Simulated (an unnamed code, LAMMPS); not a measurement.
# Charge trapping in glassy 76SiO2-18Al2O3-5BaO (mol %) (252 atoms), part 3 of 4

Aim: add and remove one electron in glassy 76SiO2-18Al2O3-5BaO (mol %) (252 atoms), with atoms held and relaxed, and read trapping energy and localisation.

unnamed code; Kohn-Sham DFT, PBE, PAW (set soft_1), plane waves.

The cell: 58 Si, 28 Al, 4 Ba and 162 O. The quench rate of 50 K/ps is many orders above laboratory rates. The starting topology of bonds comes from the classical model. The Brillouin zone is sampled at Γ only, in a cell whose shortest periodic width is 15 Å. No spin–orbit coupling is included.

So far. Step 6 (An extra electron, atoms relaxed): The relaxation converged after 5 steps, 0.0126 eV below its start, with a largest force component of 0.022 eV/Å. Step 6 (An extra electron, atoms relaxed): An extra electron, atoms relaxed: the energy stands 7.58 eV above that of the reference. An odd electron should give 1 μB; this run ended with the carrier shared between both spins.

### Step 7. An extra electron, levels at the relaxed geometry

A single point at the new geometry gives levels and spin density.

The input, input.yaml:

```yaml
crystal:
  lattice:
    - [14.91724, 0.0, 0.0]
    - [0.0, 14.91724, 0.0]
    - [0.0, 0.0, 14.91724]
  atoms:
    - { symbol: Si, position: [0.40873, 0.89109, 0.69039] }
    - { symbol: Si, position: [0.44505, 0.59908, 0.30694] }
    - { symbol: Si, position: [0.20323, 0.11339, 0.13841] }
    - { symbol: Si, position: [0.47554, 0.78939, 0.36896] }
    - { symbol: Si, position: [0.8636, 0.00066, 0.87429] }
    - { symbol: Si, position: [0.18425, 0.47108, 0.45944] }
    [... 240 atom lines left out ...]
    - { symbol: O, position: [0.73181, 0.77825, 0.08121] }
    - { symbol: O, position: [0.92237, 0.14893, 0.49949] }
    - { symbol: O, position: [0.22851, 0.41868, 0.37499] }
    - { symbol: O, position: [0.84948, 0.71117, 0.69611] }
    - { symbol: O, position: [0.35918, 0.40866, 0.94583] }
    - { symbol: O, position: [0.92073, 0.90628, 0.87714] }
total_charge: -1
kpoints:
  mp_grid: { grid: [1, 1, 1] }
hamiltonian:
  xc: pbe
  pseudopotentials: { kind: paw, paw: { folder: soft_1 } }
scf:
  occupations: { method: fermi_dirac, width: 0.01 }
  lower_state_search: "off"
output:
  forces: true
  stress: true
  populations: intrinsic
  dos:
    method: { smearing: { sigma: 0.15 } }
    de: 0.1
    projected: { site_lists: { Al: [Al], Ba: [Ba], O: [O], Si: [Si] } }
  eigenvalues: true
  write_density: true
  write_potential: true
  volumetric_format: npy
magnetization:
  spin_polarized: true
  initial_magnetization: 1
```

On the command line:

```console
> dft run input.yaml --threads 16 --pin off --max-ram 31232MiB --backend cpu --events-out ev --progress --plain --runs-dir out
```

Numbers of over 12 decimals in the logs are rounded to 6 here.

Output:

```text
[...]
Crystal: 252 atoms, lattice volume = 3319.445 Å³
Basis set: ecut = 420 eV, 64973 PW (Γ), exchange–correlation on 200×200×200 points (8 copies of the dense FFT grid, shifted against one another)
Bands: 917, of which v1, the nominal top of the filled ones, is band 665 counted from 1 (664 counted from 0)
Symmetry: 1 space group operations
[...]
k-points: 1
[...]
Starting moments: Σ|m| = 1 μB on 252 of 252 sites
[...]
SCF iter   1: F=—  HF=-168071.780164 eV  |F-HF|=—  |Δ(HF+E_count)|=         —  Δρ=5.93e-2 (↑5.91e-2 ↓5.93e-2)  dr2=4.85e2  dr2_m=8.32e-2  M=1.000 μB ∫|m|=1.050 μB  β_m=1.00  ethr=3.10e-3  ⟨swp⟩=9.0  Hψ=9752  notcnv=0  defer=464
[...]
SCF iter  17: F=-167935.589850 eV  HF=-167935.589850 eV  |F-HF|=1.50e-8  |Δ(HF+E_count)|=   6.77e-8  Δρ=5.45e-7 (↑4.81e-7 ↓5.45e-7)  dr2=2.54e-8  dr2_m=4.48e-10  M=0.000 μB ∫|m|=0.000 μB  ethr=4.06e-12  ⟨swp⟩=7.0  Hψ=11674  notcnv=0
[...]
SCF 1 converged in 17 iterations: F = -167935.589850 eV  dr2 = 2.54e-8
[...]
SCF converged after 17 iterations
Magnetization: 0.0003 μB (664.5001 up, 664.4999 down)
Absolute magnetization: 0.0003 μB (∫|ρ↑−ρ↓|, with the PAW one-centre terms)
[...]
Per-site moments (μB) at R_I (Å): [(6.729080250939922e-8, 0.660167), (2.2187471946611975e-7, 0.665810), (3.473172087700168e-7, 0.660379), (1.6973548930773655e-7, 0.651612), (9.032739207925248e-8, 0.659743), [...]
Free energy (F): -167935.589850 eV
[...]
Internal energy: -167935.575987 eV  (E = F + TS)
E sigma→0 (E₀):  -167935.582918 eV
Entropy (-TS):   -0.013863 eV (-0.055 meV/atom)
Fermi energy:    7.590421 eV
[...]
--- Forces (eV/Å), atoms counted from 1 ---
  atom   1  Si    -0.00109256    -0.00539506    -0.00446296
  atom   2  Si     0.00518278    -0.00775080    -0.00183278
  atom   3  Si    -0.00169310     0.00672575     0.00727526
  atom   4  Si     0.00263155    -0.00555870     0.00373416
  atom   5  Si     0.00540541    -0.00253644    -0.01201064
  atom   6  Si    -0.00112550     0.00748444     0.00302440
  atom   7  Si     0.00377192     0.00034617    -0.00786501
  atom   8  Si     0.01035689    -0.00598072     0.01529559
  atom   9  Si     0.00750685    -0.00674061    -0.00402485
  atom  10  Si     0.00960650     0.00087952     0.00721011
  atom  11  Si    -0.01353769     0.00513276     0.00166712
  atom  12  Si     0.00331710     0.01266883     0.00603377
  atom  13  Si     0.00686721    -0.00282762    -0.00005383
  atom  14  Si     0.01160224    -0.00263493     0.01134862
[...]
atom 251  O     -0.00081597    -0.00153519    -0.00274395
  atom 252  O     -0.01130895    -0.00152516    -0.00934787
  max |Σ_I F_I| component: 5.76e-5 eV/Å
--- Stress (GPa, compression-positive) ---
        2.311940       0.325584       0.654535
        0.325591       0.788184       0.676738
        0.654536       0.676736       1.590726
  P = ⅓ Tr σ = 1.5636 GPa (15.636 kbar)
--- Band table (eV) ---
[...]
--- intrinsic populations: 252 sites ---
  site symbol       q [e]    m [muB]
     0     Si      2.3319     0.0000
     1     Si      2.3602     0.0000
     2     Si      2.3465     0.0000
[...]
251      O      6.8464     0.0000
  spilling = -0.000000 (of n_electrons = 1329.000000)
```

The job ended after 3.3 min (16 threads of Arm Neoverse V1, shared host; peak memory 13 GiB).

An extra electron, levels at the relaxed geometry: the energy stands 7.58 eV above that of the reference. An odd electron should give 1 μB; this run ended with the carrier shared between both spins.

The levels nearest the highest filled one (over half full), pooled over k-points and spins:

| level less the highest filled one (eV) | occupation |
| --- | --- |
| -3.84 | 1 |
| -3.84 | 1 |
| 0 | 0.5 |
| 0 | 0.5 |
| 0.747 | 0 |
| 0.747 | 0 |
| 0.798 | 0 |
| 0.798 | 0 |

### Step 8. Neutral at the geometry of the electron

The neutral cell at the new geometry gives the energy of that geometry without the charge.

input.yaml, the sections that differ from step 7:

```yaml
crystal:
  lattice:
    - [14.91724, 0.0, 0.0]
    - [0.0, 14.91724, 0.0]
    - [0.0, 0.0, 14.91724]
  atoms:
    [... the 252 atom lines of step 7 ...]
scf:
  occupations: { method: gaussian, width: 0.05 }
output:
  forces: true
  stress: true
  populations: intrinsic
  dos:
    method: { smearing: { sigma: 0.15 } }
    de: 0.1
    projected: { site_lists: { Al: [Al], Ba: [Ba], O: [O], Si: [Si] } }
  eigenvalues: true
# kpoints, hamiltonian: as in step 7
# total_charge: removed
# magnetization: removed
```

Output:

```text
[...]
Crystal: 252 atoms, lattice volume = 3319.445 Å³
Basis set: ecut = 420 eV, 64973 PW (Γ), exchange–correlation on 200×200×200 points (8 copies of the dense FFT grid, shifted against one another)
Bands: 916, of which v1, the nominal top of the filled ones, is band 664 counted from 1 (663 counted from 0)
Symmetry: 1 space group operations
[...]
k-points: 1
[...]
SCF iter   1: F=—  HF=-168079.949715 eV  |F-HF|=—  |Δ(HF+E_count)|=         —  Δρ=1.20e-1  dr2=4.83e2  ethr=3.10e-3  ⟨swp⟩=8.0  Hψ=4876  notcnv=0  defer=231
[...]
SCF iter  12: F=—  HF=-167943.161000 eV  |F-HF|=—  |Δ(HF+E_count)|=   2.66e-7  Δρ=2.95e-6  dr2=2.30e-7  ethr=1.23e-10  ⟨swp⟩=2.0  Hψ=1248  notcnv=0  defer=248
SCF iter  13: F=-167943.161000 eV  HF=-167943.161000 eV  |F-HF|=7.05e-8  |Δ(HF+E_count)|=   7.98e-8  Δρ=1.96e-6  dr2=9.57e-8  ethr=7.53e-12  ⟨swp⟩=21.0  Hψ=6671  notcnv=0
SCF 1 converged in 13 iterations: F = -167943.161000 eV  dr2 = 9.57e-8
[...]
SCF converged after 13 iterations
Free energy (F): -167943.161000 eV
[...]
Internal energy: -167943.161000 eV  (E = F + TS)
E sigma→0 (E₀):  -167943.161000 eV
Fermi energy:    5.700316 eV
[...]
Σ components = -167943.161000   (vs F -167943.161000, Δ=0.00e0)
--- Forces (eV/Å), atoms counted from 1 ---
  atom   1  Si     0.01608553    -0.01933052    -0.04416219
  atom   2  Si    -0.03951056    -0.01269129     0.08589732
  atom   3  Si     0.05111294     0.05429403     0.02941310
  atom   4  Si    -0.00541884    -0.00592388     0.09976506
[...]
atom 252  O      0.03128423     0.00653103     0.02445406
  max |Σ_I F_I| component: 1.85e-5 eV/Å
--- Stress (GPa, compression-positive) ---
        2.165036       0.336213       0.669460
        0.336219       0.619702       0.697146
        0.669460       0.697144       1.418012
  P = ⅓ Tr σ = 1.4009 GPa (14.009 kbar)
--- Band table (eV) ---
[...]
--- intrinsic populations: 252 sites ---
  site symbol       q [e]
     0     Si      2.3284
     1     Si      2.3559
     2     Si      2.3393
[...]
251      O      6.8447
  spilling = -0.000000 (of n_electrons = 1328.000000)
```

Wall time 81 s (16 threads); peak memory 7 GiB.

Neutral at the geometry of the electron: the energy stands 0.0113 eV above that of the reference.

### Step 9. An extra hole, atoms held

The electron count changes by one with the atoms held: a vertical process, on a uniform background, with spin and a narrow Fermi–Dirac smearing. Its energy against the neutral cell hangs on the program's zero of potential.

input.yaml: that of step 8 with these lines changed.

```diff
@@ -6,3 +6,4 @@
   atoms:
-    [... the 252 atom lines of step 7 ...]
+    [... the 252 atom lines of step 4 ...]
+total_charge: 1
 kpoints:
@@ -13,3 +14,4 @@
 scf:
-  occupations: { method: gaussian, width: 0.05 }
+  occupations: { method: fermi_dirac, width: 0.01 }
+  lower_state_search: "off"
 output:
@@ -23 +25,7 @@
   eigenvalues: true
+  write_density: true
+  write_potential: true
+  volumetric_format: npy
+magnetization:
+  spin_polarized: true
+  initial_magnetization: 1
```

Output:

```text
[...]
Crystal: 252 atoms, lattice volume = 3319.445 Å³
Basis set: ecut = 420 eV, 64973 PW (Γ), exchange–correlation on 200×200×200 points (8 copies of the dense FFT grid, shifted against one another)
Bands: 916, of which v1, the nominal top of the filled ones, is band 664 counted from 1 (663 counted from 0)
Symmetry: 1 space group operations
[...]
k-points: 1
[...]
Starting moments: Σ|m| = 1 μB on 252 of 252 sites
[...]
SCF iter   1: F=—  HF=-168086.628756 eV  |F-HF|=—  |Δ(HF+E_count)|=         —  Δρ=6.07e-2 (↑6.07e-2 ↓6.05e-2)  dr2=4.94e2  dr2_m=2.06e-1  M=1.000 μB ∫|m|=1.046 μB  β_m=1.00  ethr=3.10e-3  ⟨swp⟩=8.0  Hψ=9742  notcnv=0  defer=460
[...]
SCF iter   2: F=—  HF=-167977.669604 eV  |F-HF|=—  |Δ(HF+E_count)|=         —  Δρ=2.82e-2 (↑2.79e-2 ↓2.82e-2)  dr2=1.24e2  dr2_m=1.79e-1  M=0.942 μB ∫|m|=1.213 μB  β_m=0.30  ethr=3.10e-3  ⟨swp⟩=3.0  Hψ=4103  notcnv=0  defer=490
[...]
SCF iter  15: F=—  HF=-167946.666188 eV  |F-HF|=—  |Δ(HF+E_count)|=   5.49e-2  Δρ=1.91e-3 (↑7.39e-4 ↓1.91e-3)  dr2=3.46e-1  dr2_m=1.47e-2  M=0.997 μB ∫|m|=1.085 μB  β_m=0.30  ethr=6.87e-5  ⟨swp⟩=2.0  Hψ=1339  notcnv=0  defer=496
[...]
SCF iter  17: F=—  HF=-167946.643208 eV  |F-HF|=—  |Δ(HF+E_count)|=   1.61e-2  Δρ=1.36e-3 (↑5.04e-4 ↓1.36e-3)  dr2=1.90e-1  dr2_m=8.29e-3  M=0.995 μB ∫|m|=1.081 μB  β_m=0.22  ethr=2.61e-5  ⟨swp⟩=2.0  Hψ=2408  notcnv=0  defer=496
[...]
SCF iter  35: F=—  HF=-167946.626863 eV  |F-HF|=—  |Δ(HF+E_count)|=   7.22e-9  Δρ=1.48e-6 (↑3.86e-7 ↓1.48e-6)  dr2=1.35e-7  dr2_m=2.02e-8  M=0.997 μB ∫|m|=1.096 μB  β_m=0.21  ethr=3.31e-11  ⟨swp⟩=1.0  Hψ=1336  notcnv=0  defer=496
SCF iter  36: F=-167946.626863 eV  HF=-167946.626863 eV  |F-HF|=7.04e-9  |Δ(HF+E_count)|=   4.45e-9  Δρ=3.68e-7 (↑2.31e-7 ↓3.68e-7)  dr2=1.04e-8  dr2_m=9.47e-10  M=0.997 μB ∫|m|=1.096 μB  ethr=7.54e-12  ⟨swp⟩=23.0  Hψ=17213  notcnv=0
SCF 1 converged in 36 iterations: F = -167946.626863 eV  dr2 = 1.04e-8
[...]
SCF converged after 36 iterations
Magnetization: 0.9975 μB (663.9987 up, 663.0013 down)
Absolute magnetization: 1.0965 μB (∫|ρ↑−ρ↓|, with the PAW one-centre terms)
[...]
Per-site moments (μB) at R_I (Å): [(-7.576869949704037e-5, 0.660102), (-2.8033611335153097e-7, 0.665621), (1.5542566027276874e-7, 0.660202), (-3.1759213549739474e-6, 0.651760), (-7.951515844993959e-6, 0.659710), [...]
Free energy (F): -167946.626863 eV
[...]
Internal energy: -167946.613080 eV  (E = F + TS)
E sigma→0 (E₀):  -167946.619972 eV
Entropy (-TS):   -0.013784 eV (-0.055 meV/atom)
Fermi energy:    3.251171 eV
[...]
Σ components = -167946.626863   (vs F -167946.626863, Δ=0.00e0)
--- Forces (eV/Å), atoms counted from 1 ---
  atom   1  Si     0.21617801     0.08876931     0.23367590
  atom   2  Si     0.02293963    -0.00227901    -0.09296315
  atom   3  Si     0.03871815     0.01897302    -0.00842298
  atom   4  Si     0.03490666    -0.01845821    -0.17231032
[...]
atom 252  O      0.08672543    -0.20950737    -0.06731537
  max |Σ_I F_I| component: 3.49e-5 eV/Å
--- Stress (GPa, compression-positive) ---
        2.402803       0.335017       0.642269
        0.335024       0.889874       0.718354
        0.642269       0.718351       1.707301
  P = ⅓ Tr σ = 1.6667 GPa (16.667 kbar)
--- Band table (eV) ---
[...]
--- intrinsic populations: 252 sites ---
  site symbol       q [e]    m [muB]
     0     Si      2.3254    -0.0006
     1     Si      2.3541    -0.0000
     2     Si      2.3372    -0.0000
[...]
251      O      6.8437     0.0002
  spilling = 0.000000 (of n_electrons = 1327.000000)
```

Run time: 3.9 min. Hardware: 16 threads; peak memory 12 GiB; 60 min of CPU time.

An extra hole, atoms held: the energy stands 3.45 eV below that of the reference, with a moment of 1.00 μB.

The levels nearest the highest filled one (over half full), pooled over k-points and spins:

| level less the highest filled one (eV) | occupation |
| --- | --- |
| -0.0604 | 0.999 |
| -0.059 | 0.999 |
| -0.0367 | 0.987 |
| 0 | 0.664 |
| 0.013 | 0.351 |
| 4.40 | 0 |
| 4.41 | 0 |
| 5.15 | 0 |

Spin density in the ab plane at fractional z = 0.070, with atoms of Si and Al and Ba and O within 0.2 Å of it.

Values in units of 1e-3 e/Å³, 13 rows by 16 columns, each cell a mean:
```
 6.1  0.0  0.0  0.0  0.0  0.0  0.0  0.0  0.0  0.0  0.0  0.0  0.1  0.1  0.0  3.3
 0.1  0.0  0.0  0.0  0.0  0.0  0.0  0.0  0.0  0.0  0.0  0.0  0.0  0.1  0.0  0.0
 0.0  0.0  0.3 -0.1  0.0  0.0  0.0  0.0  0.0  0.0  0.0  0.6  0.4  0.0  0.0  0.0
 0.0  0.0 -0.1 -0.1  0.0  0.1  0.0  0.0  0.0  0.0  0.1  0.2  0.1 -0.1  0.1  0.2
 0.0  0.0  0.0  0.0  0.0  0.0  0.0  0.0  0.0  0.0  0.0  0.0  0.0  0.0  0.0  0.0
 0.0  0.0  0.0  0.0  0.0  0.0  0.0  0.0  0.0  0.0  0.0 -0.1 -0.1  0.1  0.1  0.0
-0.2 -0.1 -0.1  0.1  0.1  0.0  0.0  0.2  0.1  0.0  0.0  0.0  0.0  0.0  0.0 -0.1
 0.0  0.0 -0.1  0.0  0.3  0.2  0.0  0.0  0.0  0.0  0.0  0.0  0.1  0.0  0.0  0.0
 0.0  0.0  0.0  0.0  1.5  1.3  0.0  0.0  0.0  0.0  0.0  0.0  0.1  0.0  0.0  0.0
 0.0  0.0  0.0  0.0  0.0  0.0  0.0  0.1  0.0  0.0  0.0  0.0  0.0  0.0  0.0  0.0
 0.0  0.0  0.0  0.0  0.0  0.0  0.0  0.0  0.0  0.0  0.0  0.0  0.0  0.0  0.0  0.0
 0.0  0.0  0.0  0.0  0.0  0.0  0.0  0.0  0.0  0.0  0.0  0.0  0.0  0.0  0.0  0.0
 1.2  0.1  0.0  0.0  0.0  0.0  0.0  0.0  0.0  0.0  0.0  0.0  0.0  0.0  0.0  0.7
```
Columns run along a (14.9 Å), rows up along b (14.9 Å). Atoms in or near the plane, at fractional coordinates: Si at (0.74, 0.47), Si at (0.82, 0.27), Al at (0.11, 0.95), Ba at (0.69, 0.03), O at (0.02, 0.47), O at (0.11, 0.31), O at (0.41, 0.09), O at (0.37, 0.66), O at (0.93, 0.29), O at (0.15, 0.83), O at (0.73, 0.78).

### Step 10. An extra hole, atoms relaxed

The atoms now respond to the charge; the energy gained comes from screening by the atoms, from trapping if the charge localises, and from any strain left in the reference.

Input and log are left out; they have the form of those shown for this kind of step.

It took 14 min on 16 threads of Arm Neoverse V1, shared host; peak memory 12 GiB; 3.6 h of CPU time.

The relaxation converged after 8 steps, 0.162 eV below its start, with a largest force component of 0.033 eV/Å.

An extra hole, atoms relaxed: the energy stands 3.62 eV below that of the reference, with a moment of 1.00 μB.

(Part 3 of 4 ends here.)

[Logs are printed without paths, hosts, clocks, repeated set-up lines and the standing remarks that a program may print on its own settings, such as how far it seeks lower states.]

[Hosts, paths, dates, database ids (printed as entryN), source tags and the programs' standing remarks are cut or masked in the printed files.]
